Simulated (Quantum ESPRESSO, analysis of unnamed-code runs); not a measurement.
Records of electronic-structure calculations.

## AlN (F-43m):F_N (−1), modes by finite differences (Quantum ESPRESSO)

The cell holds 54 atoms: 27 Al, 26 N and 1 F. Its edges and angles: a = 9.224 Å, b = 9.224 Å, c = 9.224 Å, α = 60.0°, β = 60.0°, γ = 60.0°. It derives from AlN. Nearest the centre at fractional (0.417, 0.417, 0.417): F28 at 1.15 Å, Al33 at 1.85 Å, Al27 at 1.86 Å, Al29 at 2.00 Å, Al45 at 2.33 Å, N34 at 3.01 Å, N22 at 3.02 Å, N44 at 3.06 Å. The cell carries charge −1.

* method: Quantum ESPRESSO plane-wave DFT, LDA, GBRV 1.5 LDA potentials; relaxation of all atoms of a defect supercell at fixed charge in a uniform background (and 2 further levels or steps)
* program: Quantum ESPRESSO 7.5 and analysis of the unnamed code runs 0.2.0
* settings of one run: cutoff 612.256 eV, 118 bands, valence Al: 3.0, N: 5.0, F: 7.0 e, potential kinds Al: us, N: us, F: us, LDA form PZ81
* cost: 49 runs, 70 min in all on 4 MPI ranks of Intel Xeon Platinum 8259CL at 2.50GHz (Skylake/Cascade Lake), shared host (the runs of this entry)
* notes: The cell carries charge −1 in a uniform background. The program’s warnings: negative rho. Limits: harmonic modes at zero temperature, one cell at the zone centre, and LDA’s own bond lengths, which move frequencies by a few per cent; hydrogen in a bridge or a short hydrogen bond is strongly anharmonic, and modes on the outer displaced atoms depend on the cut.
* atoms displaced: 8
* highest modes: 736, 730, 718, 704 cm⁻¹
* highest mode lies on: F28 and 4 N, share 0.87

The highest mode lies at 736 cm⁻¹, with a share of 0.87 on F28 and 4 N. In the relaxed cell the nearest neighbours of F28 are Al45 at 1.77 Å, Al29 at 1.78 Å and N46 at 2.45 Å.

[Hosts, paths, dates, database ids (printed as entryN), source tags and the programs' standing remarks are cut or masked in the printed files.]
